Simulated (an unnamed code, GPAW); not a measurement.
## Cutoff, mesh and smearing for a 10-layer slab of Ag(110)

How do cutoff, mesh, smearing and the dipole layer change the work function of a 10-layer slab of Ag(110)?

Method: unnamed-code plane waves; slab in vacuum with a dipole correction, relaxation, in the first sound run; inputs show where later runs differ, in GPAW 26.7.0 and the unnamed code.

## 1. The structure

The cell holds 10 atoms: 10 Ag. Cell: a = 4.090 Å, b = 2.892 Å, c = 27.014 Å, α = 90.0°, β = 90.0°, γ = 90.0°. Vacuum lies along c.

## 2. Relaxing the atoms

Forces are removed first; all later runs use this geometry. The lowest 5 atoms are held at bulk positions and keep their forces.

Input file input.yaml:

```yaml
crystal:
  lattice:
    - [4.09, 0.0, 0.0]
    - [0.0, 2.8920667351, 0.0]
    - [0.0, 0.0, 27.0143003077]
  atoms:
    - { symbol: Ag, position: [0.5, 0.5, 0.2591220176] }
    - { symbol: Ag, position: [0.0, 0.0, 0.3126504581] }
    - { symbol: Ag, position: [0.5, 0.5, 0.3661788987] }
    - { symbol: Ag, position: [0.0, 0.0, 0.4197073392] }
    - { symbol: Ag, position: [0.5, 0.5, 0.4732357797] }
    - { symbol: Ag, position: [0.0, 0.0, 0.5267642203] }
    - { symbol: Ag, position: [0.5, 0.5, 0.5802926608] }
    - { symbol: Ag, position: [0.0, 0.0, 0.6338211013] }
    - { symbol: Ag, position: [0.5, 0.5, 0.6873495419] }
    - { symbol: Ag, position: [0.0, 0.0, 0.7408779824] }
kpoints:
  mp_grid: { grid: [8, 11, 1] }
hamiltonian:
  xc: pbe
scf:
  occupations: { method: fermi_dirac, width: 0.1 }
efield:
  axis: 3
  dipole_correction: true
  ramp_width: 0.05
relax:
  f_tol: 0.02
  max_steps: 60
  constraints: [{ sites: [0, 1, 2, 3, 4] }]
output:
  write_potential: true
  write_density: true
  volumetric_format: npy
```

Launch:

```sh
$ dft run input.yaml --threads 4 --pin off --max-ram 8192MiB --backend cpu --events-out ev --progress --plain --runs-dir out
```

Numbers of over 12 decimals in the logs are rounded to 6 here.

Output:

```text
Engine: dft, aarch64-unknown-linux-gnu
Pseudopotentials: kind: paw
Pseudopotential: Ag, paw, valence charge 19, recommended cutoff 420 eV (normal), Ag.paw
Functional definition: PBE
  parameter kappa = 0.804
  parameter beta = 0.066725
  exchange = pbe_x(kappa = kappa, mu = beta*pi^2/3)
  correlation = pbe_c(beta = beta)
Crystal: 10 atoms, lattice volume = 319.540 Å³
Basis set: ecut = 420 eV, 6235 PW (Γ), exchange–correlation on 60×40×384 points (8 copies of the dense FFT grid, shifted against one another)
Bands: 114, of which v1, the nominal top of the filled ones, is band 95 counted from 1 (94 counted from 0)
Symmetry: 4 space group operations
k-points: 30 of 88
Non-local potential: Ag, projectors of the file, l = 0: 3, l = 1: 2, l = 2: 2, l = 3: 1
PAW form: soft (Blöchl's): semilocal exchange-correlation on the pseudo side does not see the compensation charge
PAW one-centre angular grid: Ag, 590 points (default); XC on 64 Gauss nodes
Initial density: superposition of atomic densities (neutral atoms: chi_scale 0, normalization atom), corrected by the library's trained network
Initial wavefunctions: pseudopotential atomic-orbital guess
Functional: x = pbe(κ = 0.804, μ = 0.219515), c = pbe(β = 0.066725)
SCF iter   1: F=—  HF=-75904.192654 eV  |F-HF|=—  |Δ(HF+E_count)|=         —  Δρ=1.02e-3  dr2=5.74e-2  ethr=1.77e-3  p=0.000 e·Å  D=3.94e-14 V/Å  ΔV_dip=-0.00 eV  dr2_dipole=2.04e-8  V_vac-E_F(+/−)=4.05/4.05 eV  ⟨swp⟩=5.7  Hψ=12621  notcnv=0  defer=135
efield: sawtooth ramp at fractional position 0.9750 (placed from the atoms, in the widest stretch of the axis that holds none; the zero of the levels goes with the place), width 0.0500; the density the first Hamiltonian is built on has a dipole p = 0.000 e·Å; the dipole correction subtracts the counter field D = 3.94e-14 V/Å, which shifts the + side's vacuum level by -0.00 eV against the − side's; the planar-averaged density in the ramp window peaks in size at 1.2e-5 e/Å³
preconditioner: auto → LDOS  [metal: Δε(μ)=0.051 eV  Ē_g=9.473 eV  σ=0.100 eV  W_gap=0.13  n_scr=76 (ndim 8)  ℏωp=21.8 eV  f_vac=0.431  D(μ)=2.62/eV (n_scr^D=10)  β→1.0]
SCF iter   2: F=—  HF=-75904.197855 eV  |F-HF|=—  |Δ(HF+E_count)|=   5.20e-3  Δρ=6.84e-4  dr2=2.58e-3  ethr=3.02e-5  p=-0.000 e·Å  D=-3.00e-6 V/Å  ΔV_dip=0.00 eV  dr2_dipole=1.10e-7  V_vac-E_F(+/−)=4.16/4.16 eV  ⟨swp⟩=2.3  Hψ=6344  notcnv=0  defer=220
SCF iter   3: F=—  HF=-75904.198019 eV  |F-HF|=—  |Δ(HF+E_count)|=   1.64e-4  Δρ=6.16e-4  dr2=1.68e-3  ethr=1.36e-6  p=-0.000 e·Å  D=-3.14e-6 V/Å  ΔV_dip=0.00 eV  dr2_dipole=3.68e-8  V_vac-E_F(+/−)=4.18/4.18 eV  ⟨swp⟩=2.2  Hψ=6083  notcnv=0  defer=220
SCF iter   4: F=—  HF=-75904.197620 eV  |F-HF|=—  |Δ(HF+E_count)|=   3.99e-4  Δρ=1.16e-4  dr2=1.21e-4  ethr=8.84e-7  p=-0.000 e·Å  D=-2.44e-6 V/Å  ΔV_dip=0.00 eV  dr2_dipole=3.97e-9  V_vac-E_F(+/−)=4.18/4.18 eV  ⟨swp⟩=2.0  Hψ=4806  notcnv=0  defer=220
iter 5 did not close the SCF: its close was put off for the readings that it lacked (scf_convergence_deferred on its scf_iter line)
SCF iter   5: F=-75904.197589 eV  HF=-75904.197595 eV  |F-HF|=6.77e-6  |Δ(HF+E_count)|=   2.45e-5  Δρ=4.85e-5  dr2=9.08e-6  ethr=6.36e-8  p=-0.000 e·Å  D=-1.68e-6 V/Å  ΔV_dip=0.00 eV  dr2_dipole=9.45e-10  V_vac-E_F(+/−)=4.19/4.19 eV  ⟨swp⟩=2.0  Hψ=4868  notcnv=0  defer=220
SCF iter   6: F=-75904.197594 eV  HF=-75904.197594 eV  |F-HF|=1.09e-7  |Δ(HF+E_count)|=   1.13e-6  Δρ=8.04e-6  dr2=3.99e-7  ethr=4.78e-9  p=-0.000 e·Å  D=-5.90e-7 V/Å  ΔV_dip=0.00 eV  dr2_dipole=5.69e-11  V_vac-E_F(+/−)=4.19/4.19 eV  ⟨swp⟩=8.9  Hψ=26584  notcnv=0
SCF 1 converged in 6 iterations: F = -75904.197594 eV  dr2 = 3.99e-7
  greatest PAW one-centre occupation: 1.000 electrons in one spin orbital (limit 2), on the Ag atom at site 4 (counted from 0), in its partial waves of l = 0
relax step   1: F+E_penalty+E_count = -75904.19759416 eV  Δ(F+E_penalty+E_count) = +0.000e0 eV  max|allowed force component| = 3.585e-1 eV/Å  Δτ_max = 0.0000 Å  (6 SCF iters, dr2 threshold 1.00e-5 eV, accepted)
Initial density: handed on by an earlier stage of this run
Initial wavefunctions: those handed on with the density
iter 1 solved again at ethr=3.09e-5 eV; its pass at ethr=3.10e-3 eV (dr2=5.87e-2 eV) is discarded
SCF iter   1: F=—  HF=-75904.249598 eV  |F-HF|=—  |Δ(HF+E_count)|=         —  Δρ=4.08e-3  dr2=5.43e-2  ethr=3.09e-5  p=-0.000 e·Å  D=-1.06e-6 V/Å  ΔV_dip=0.00 eV  dr2_dipole=1.58e-3  V_vac-E_F(+/−)=4.21/4.21 eV  ⟨swp⟩=2.0  Hψ=13278  notcnv=0  defer=254
efield: sawtooth ramp at fractional position 0.9750 (handed on by an earlier solve), width 0.0500; the density the first Hamiltonian is built on has a dipole p = -0.000 e·Å; the dipole correction subtracts the counter field D = -1.06e-6 V/Å, which shifts the + side's vacuum level by +0.00 eV against the − side's; the planar-averaged density in the ramp window peaks in size at 2.3e-6 e/Å³
preconditioner: auto → LDOS  [metal: Δε(μ)=0.022 eV  Ē_g=9.451 eV  σ=0.100 eV  W_gap=0.06  n_scr=76 (ndim 8)  ℏωp=21.8 eV  f_vac=0.427  D(μ)=2.64/eV (n_scr^D=10)  β→1.0]
SCF iter   2: F=—  HF=-75904.244116 eV  |F-HF|=—  |Δ(HF+E_count)|=   5.48e-3  Δρ=3.22e-3  dr2=6.22e-2  ethr=2.86e-5  p=0.001 e·Å  D=6.16e-4 V/Å  ΔV_dip=-0.02 eV  dr2_dipole=1.25e-2  V_vac-E_F(+/−)=4.18/4.20 eV  ⟨swp⟩=2.0  Hψ=5865  notcnv=0  defer=254
SCF iter   3: F=—  HF=-75904.231875 eV  |F-HF|=—  |Δ(HF+E_count)|=   1.22e-2  Δρ=4.55e-4  dr2=2.24e-3  ethr=2.86e-5  p=-0.001 e·Å  D=-5.69e-4 V/Å  ΔV_dip=0.02 eV  dr2_dipole=1.14e-3  V_vac-E_F(+/−)=4.21/4.19 eV  ⟨swp⟩=2.0  Hψ=5254  notcnv=0  defer=254
SCF iter   4: F=—  HF=-75904.232416 eV  |F-HF|=—  |Δ(HF+E_count)|=   5.41e-4  Δρ=6.87e-4  dr2=1.35e-3  ethr=1.18e-6  p=-0.001 e·Å  D=-6.61e-4 V/Å  ΔV_dip=0.02 eV  dr2_dipole=1.69e-6  V_vac-E_F(+/−)=4.21/4.19 eV  ⟨swp⟩=2.1  Hψ=5984  notcnv=0  defer=258
SCF iter   5: F=—  HF=-75904.232048 eV  |F-HF|=—  |Δ(HF+E_count)|=   3.68e-4  Δρ=5.34e-5  dr2=1.11e-5  ethr=7.12e-7  p=-0.002 e·Å  D=-8.70e-4 V/Å  ΔV_dip=0.02 eV  dr2_dipole=3.43e-6  V_vac-E_F(+/−)=4.22/4.19 eV  ⟨swp⟩=2.0  Hψ=5769  notcnv=0  defer=258
SCF iter   6: F=-75904.232049 eV  HF=-75904.232049 eV  |F-HF|=1.52e-7  |Δ(HF+E_count)|=   7.51e-7  Δρ=1.38e-5  dr2=6.75e-7  ethr=4.23e-9  p=-0.002 e·Å  D=-8.55e-4 V/Å  ΔV_dip=0.02 eV  dr2_dipole=1.47e-7  V_vac-E_F(+/−)=4.21/4.19 eV  ⟨swp⟩=11.1  Hψ=25434  notcnv=0
SCF 2 converged in 6 iterations: F = -75904.232049 eV  dr2 = 6.75e-7
  greatest PAW one-centre occupation: 1.000 electrons in one spin orbital (limit 2), on the Ag atom at site 3 (counted from 0), in its partial waves of l = 0
relax step   2: F+E_penalty+E_count = -75904.23204905 eV  Δ(F+E_penalty+E_count) = -3.445e-2 eV  max|allowed force component| = 4.490e-2 eV/Å  Δτ_max = 0.1911 Å  (6 SCF iters, dr2 threshold 8.03e-6 eV, accepted)
SCF iter   1: F=—  HF=-75904.234745 eV  |F-HF|=—  |Δ(HF+E_count)|=         —  Δρ=1.10e-3  dr2=4.18e-3  ethr=1.98e-5  p=-0.002 e·Å  D=-8.54e-4 V/Å  ΔV_dip=0.02 eV  dr2_dipole=1.55e-4  V_vac-E_F(+/−)=4.22/4.20 eV  ⟨swp⟩=3.6  Hψ=7213  notcnv=0  defer=269
efield: sawtooth ramp at fractional position 0.9750 (handed on by an earlier solve), width 0.0500; the density the first Hamiltonian is built on has a dipole p = -0.002 e·Å; the dipole correction subtracts the counter field D = -8.54e-4 V/Å, which shifts the + side's vacuum level by +0.02 eV against the − side's; the planar-averaged density in the ramp window peaks in size at 2.6e-6 e/Å³
preconditioner: auto → LDOS  [metal: Δε(μ)=0.019 eV  Ē_g=9.446 eV  σ=0.100 eV  W_gap=0.05  n_scr=76 (ndim 8)  ℏωp=21.8 eV  f_vac=0.426  D(μ)=2.66/eV (n_scr^D=10)  β→1.0]
SCF iter   2: F=—  HF=-75904.234369 eV  |F-HF|=—  |Δ(HF+E_count)|=   3.76e-4  Δρ=9.55e-4  dr2=5.67e-3  ethr=2.20e-6  p=-0.000 e·Å  D=-2.69e-4 V/Å  ΔV_dip=0.01 eV  dr2_dipole=2.17e-3  V_vac-E_F(+/−)=4.20/4.20 eV  ⟨swp⟩=2.3  Hψ=6441  notcnv=0  defer=269
SCF iter   3: F=—  HF=-75904.233377 eV  |F-HF|=—  |Δ(HF+E_count)|=   9.92e-4  Δρ=1.62e-4  dr2=4.47e-4  ethr=2.20e-6  p=-0.001 e·Å  D=-7.63e-4 V/Å  ΔV_dip=0.02 eV  dr2_dipole=3.28e-4  V_vac-E_F(+/−)=4.21/4.19 eV  ⟨swp⟩=2.0  Hψ=4982  notcnv=0  defer=269
SCF iter   4: F=—  HF=-75904.233373 eV  |F-HF|=—  |Δ(HF+E_count)|=   3.92e-6  Δρ=1.94e-4  dr2=1.33e-4  ethr=2.35e-7  p=-0.001 e·Å  D=-7.66e-4 V/Å  ΔV_dip=0.02 eV  dr2_dipole=3.03e-5  V_vac-E_F(+/−)=4.21/4.19 eV  ⟨swp⟩=2.0  Hψ=5738  notcnv=0  defer=269
SCF iter   5: F=—  HF=-75904.233372 eV  |F-HF|=—  |Δ(HF+E_count)|=   9.42e-7  Δρ=3.41e-5  dr2=3.27e-6  ethr=6.98e-8  p=-0.002 e·Å  D=-9.03e-4 V/Å  ΔV_dip=0.02 eV  dr2_dipole=9.31e-9  V_vac-E_F(+/−)=4.22/4.19 eV  ⟨swp⟩=2.1  Hψ=5778  notcnv=0  defer=269
SCF iter   6: F=—  HF=-75904.233620 eV  |F-HF|=—  |Δ(HF+E_count)|=   2.47e-4  Δρ=3.87e-6  dr2=7.14e-8  ethr=5.26e-11  p=-0.002 e·Å  D=-8.92e-4 V/Å  ΔV_dip=0.02 eV  dr2_dipole=3.75e-9  V_vac-E_F(+/−)=4.22/4.19 eV  ⟨swp⟩=8.2  Hψ=26536  notcnv=0
SCF iter   7: F=-75904.233620 eV  HF=-75904.233620 eV  |F-HF|=4.95e-10  |Δ(HF+E_count)|=   1.05e-7  Δρ=1.67e-6  dr2=1.43e-8  ethr=3.76e-11  p=-0.002 e·Å  D=-8.88e-4 V/Å  ΔV_dip=0.02 eV  dr2_dipole=1.52e-9  V_vac-E_F(+/−)=4.22/4.19 eV  ⟨swp⟩=7.0  Hψ=21026  notcnv=0
SCF 3 converged in 7 iterations: F = -75904.233620 eV  dr2 = 1.43e-8
relax step   3: F+E_penalty+E_count = -75904.23361963 eV  Δ(F+E_penalty+E_count) = -1.571e-3 eV  max|allowed force component| = 1.258e-2 eV/Å  Δτ_max = 0.0372 Å  (7 SCF iters, accepted)
NSCF: frozen V_eff on 30 k-points
the band table was solved once a step of the walk had ended and its energy, with any forces and stress, was formed, with the checks that follow a solve (17074 applications of the Hamiltonian). They found nothing against the state; the energy, forces and stress were not computed again (output.eigenvalues in the input reference)
WARN: The output density's exchange-correlation potential varies sharply where the density is thin. Do not read a vacuum level from v_tot or v_xc, or from such a field of the output density. On a cell that repeats whose density bears no net charge and no dipole along the vacuum's axis use v_es (v_loc + v_h of the components); under efield.dipole_correction with no amplitude use v_es + v_field, which holds any externa [...]
SCF converged after 7 iterations
Free energy (F): -75904.233620 eV
Harris-Foulkes:  -75904.233620 eV  (|F-HF|=4.95e-10)
Internal energy: -75904.144809 eV  (E = F + TS)
E sigma→0 (E₀):  -75904.189214 eV
Entropy (-TS):   -0.088811 eV (-8.881 meV/atom)
Fermi energy:    7.320181 eV
Dipole field:    D = -0.000930 V/Å  (p = -0.001641 e·Å, saw-weighted, corrected)
Work function:   Φ+ = 4.2161 eV   Φ− = 4.1910 eV
Levels:          The Fermi level and band energies are counted from a zero that moves with the ramp; work functions are not
--- Per-component energies (eV) ---
  E_band       = -4225.534254
  E_kinetic    = 5272.629847
  E_local      = -282471.432602  (includes V_loc(G=0)·N_el)
  E_nonlocal   = 801.577720
  E_hartree    = 139317.962524
  E_xc         = -1846.301771
  E_vxc        = -2345.535089  (∫ρ·V_xc dr)
  E_paw        = -39022.110083  (= ΣΔE_a)
  E_vpaw       = -4118.718876  (= ΣTr[D̂ρ^β])
  E_aug_tail   = 0.003255  (compensation charges beyond the density's cutoff)
  E_efield     = 0.000001  (sawtooth field / dipole correction)
  E_vefield    = 0.011724  (∫n·V_field dr)
  E_ewald      = 102043.526300
  E_smearing   = -0.088811  (= −TS)
  E_closure    = 0.000000  (closes the sum)
  Σ components = -75904.233620   (vs F -75904.233620, Δ=0.00e0)
--- Forces (eV/Å), atoms counted from 1 ---
  atom   1  Ag     0.00000000     0.00000000     0.05297574
  atom   2  Ag     0.00000000     0.00000000    -0.35457738
  atom   3  Ag     0.00000000     0.00000000    -0.02248755
  atom   4  Ag     0.00000000     0.00000000     0.08125050
  atom   5  Ag     0.00000000     0.00000000     0.24126243
  atom   6  Ag     0.00000000     0.00000000    -0.00422447
  atom   7  Ag     0.00000000     0.00000000    -0.00500342
  atom   8  Ag     0.00000000     0.00000000     0.00145457
  atom   9  Ag     0.00000000     0.00000000    -0.00320701
  atom  10  Ag     0.00000000     0.00000000     0.01258186
  max |Σ_I F_I| component: 2.53e-5 eV/Å
--- Band table (eV; the first three rows and the last of 30) ---
  k-point 0: bands = [... 91 lower, 4.4968, 4.5122, 4.5581, 5.4743, 6.7413, 8.1912, 9.3759, 9.7467, ... 15 higher]
  k-point 1: bands = [... 91 lower, 4.4796, 4.5207, 4.5606, 5.5657, 6.8862, 8.3608, 9.7807, 9.9202, ... 15 higher]
  k-point 2: bands = [... 91 lower, 4.5163, 4.5578, 4.6095, 5.8537, 7.3007, 8.8326, 10.3992, 10.8213, ... 15 higher]
  k-point 29: bands = [... 91 lower, 7.2143, 8.0871, 8.1017, 9.2544, 9.2555, 10.4546, 10.4913, 11.2291, ... 15 higher]
--- Relaxed structure (3 steps of the walk, 3 accepted, 0 SCFs on fresh bases) ---
  F+E_penalty+E_count = -75904.23361963 eV   max|allowed force component| = 1.258e-2 eV/Å
  atoms:
    - { symbol: Ag, position: [0.500000, 0.500000, 0.259122] }
    - { symbol: Ag, position: [0.0, 0.0, 0.3126504581] }
    - { symbol: Ag, position: [0.500000, 0.500000, 0.366179] }
    - { symbol: Ag, position: [0.0, 0.0, 0.419707] }
    - { symbol: Ag, position: [0.500000, 0.500000, 0.473236] }
    - { symbol: Ag, position: [0.0, 0.0, 0.528828] }
    - { symbol: Ag, position: [0.500000, 0.500000, 0.584164] }
    - { symbol: Ag, position: [0.0, 0.0, 0.638691] }
    - { symbol: Ag, position: [0.500000, 0.500000, 0.695580] }
    - { symbol: Ag, position: [0.0, 0.0, 0.746414] }
```

The job ended after 1.7 min (4 threads of Arm Neoverse V1, shared host; peak memory 1.4 GiB; 6.8 min of CPU time).

Step by step:

| step | energy less that of the first step (eV) | largest force component (eV/Å) |
| --- | --- | --- |
| 1 | 0.0000 | 0.3585 |
| 2 | -0.0345 | 0.0449 |
| 3 | -0.0360 | 0.0126 |

Forces are held to the 4 operations that the run works with; a distortion that breaks them can't arise in this run.

The atoms that moved most (Å):

| atom | dx | dy | dz | length |
| --- | --- | --- | --- | --- |
| Ag9 | 0.000 | 0.000 | 0.222 | 0.222 |
| Ag10 | 0.000 | 0.000 | 0.150 | 0.150 |
| Ag8 | 0.000 | 0.000 | 0.132 | 0.132 |
| Ag7 | 0.000 | 0.000 | 0.105 | 0.105 |
| Ag6 | 0.000 | 0.000 | 0.056 | 0.056 |

The relaxed structure:

```
Ag
1.0
     4.09000    0.00000    0.00000
     0.00000    2.89207    0.00000
     0.00000    0.00000   27.01430
Ag
10
Direct
  0.50000 0.50000 0.25912
  0.00000 0.00000 0.31265
  0.50000 0.50000 0.36618
  0.00000 0.00000 0.41971
  0.50000 0.50000 0.47324
  0.00000 0.00000 0.52883
  0.50000 0.50000 0.58416
  0.00000 0.00000 0.63869
  0.50000 0.50000 0.69558
  0.00000 0.00000 0.74641
```

Numbers from this step:

```yaml
free_energy: -75904.2336 eV
smearing_term_ts: 0.08881 eV
symmetry_operations: 4
upper_work_function: 4.216 eV
lower_work_function: 4.191 eV
dipole_along_the_normal: -0.001641 e·Å
dipole_field: -9.30e-4 V/Å
vacuum_level_above: 11.54 eV
vacuum_level_below: 11.51 eV
```

The electrostatic potential energy of an electron (with the applied field's), less the Fermi level, planar mean oscillates, so the rows of the table below give means over windows of 1.41 Å about each position, cut where the curve ends. Its maxima inside the range that stand out by 2 % of the span (Å: eV): 7.7: -5.09, 9.1: -5.28, 10.6: -5.29, 12.1: -5.26, 13.5: -4.59, 15.1: -4.67, 16.5: -4.93, 18.0: -4.23, 19.6: -5.90. Its minima: 7.0: -6.43, 8.4: -6.88, 9.8: -6.92, 11.4: -6.89, 12.8: -6.80, 14.4: -6.70, 15.8: -6.77, 17.3: -6.71, 18.9: -6.86, 20.1: -6.56.

The electrostatic potential energy of an electron (with the applied field's), less the Fermi level, planar mean by z; means over each step:

| z (Å) | electrostatic potential energy of an electron (with the applied field's), less the Fermi level, planar mean (eV) |
| --- | --- |
| 0.70 | 4.19 |
| 2.11 | 4.19 |
| 3.52 | 4.18 |
| 4.93 | 3.96 |
| 6.34 | -1.50 |
| 7.75 | -5.84 |
| 9.16 | -6.04 |
| 10.57 | -6.04 |
| 11.98 | -6.01 |
| 13.39 | -5.61 |
| 14.80 | -5.65 |
| 16.21 | -5.81 |
| 17.62 | -5.51 |
| 19.03 | -6.21 |
| 20.44 | -3.92 |
| 21.85 | 3.60 |
| 23.26 | 4.20 |
| 24.67 | 4.21 |
| 26.08 | 4.21 |

The valence density, planar mean oscillates, so the rows of the table below give means over windows of 1.41 Å about each position, cut where the curve ends. Its maxima inside the range that stand out by 2 % of the span (Å: e/Å³): 7.0: 1.63, 8.4: 1.66, 9.8: 1.65, 11.4: 1.64, 12.8: 1.65, 14.4: 1.63, 15.8: 1.65, 17.3: 1.64, 18.9: 1.64, 20.1: 1.63. Its minima: 7.7: 0.574, 9.1: 0.574, 10.6: 0.592, 12.1: 0.579, 13.5: 0.512, 15.1: 0.518, 16.5: 0.555, 18.0: 0.473, 19.4: 0.685.

Table of valence density, planar mean by z; means over each step:

z (Å), valence density, planar mean (e/Å³) and a bar:
```
     2.11       0.00 
     3.52       0.00 
     4.93       0.01 
     6.34       0.62 ################
     7.75       1.09 #############################
     9.16       1.10 #############################
    10.57       1.10 #############################
    11.98       1.10 #############################
    13.39       1.04 ###########################
    14.80       1.06 ############################
    16.21       1.08 ############################
    17.62       1.05 ###########################
    19.03       1.15 ##############################
    20.44       0.96 #########################
    21.85       0.02 #
    23.26       0.00 
    24.67       0.00
```

The relaxation lowered the energy of the cell by 0.0360 eV.

(Part 1 of 3 ends here.)

[Logs are printed without paths, hosts, clocks, repeated set-up lines and the standing remarks that a program may print on its own settings, such as how far it seeks lower states.]

[Hosts, paths, dates, database ids (printed as entryN), source tags and the programs' standing remarks are cut or masked in the printed files.]
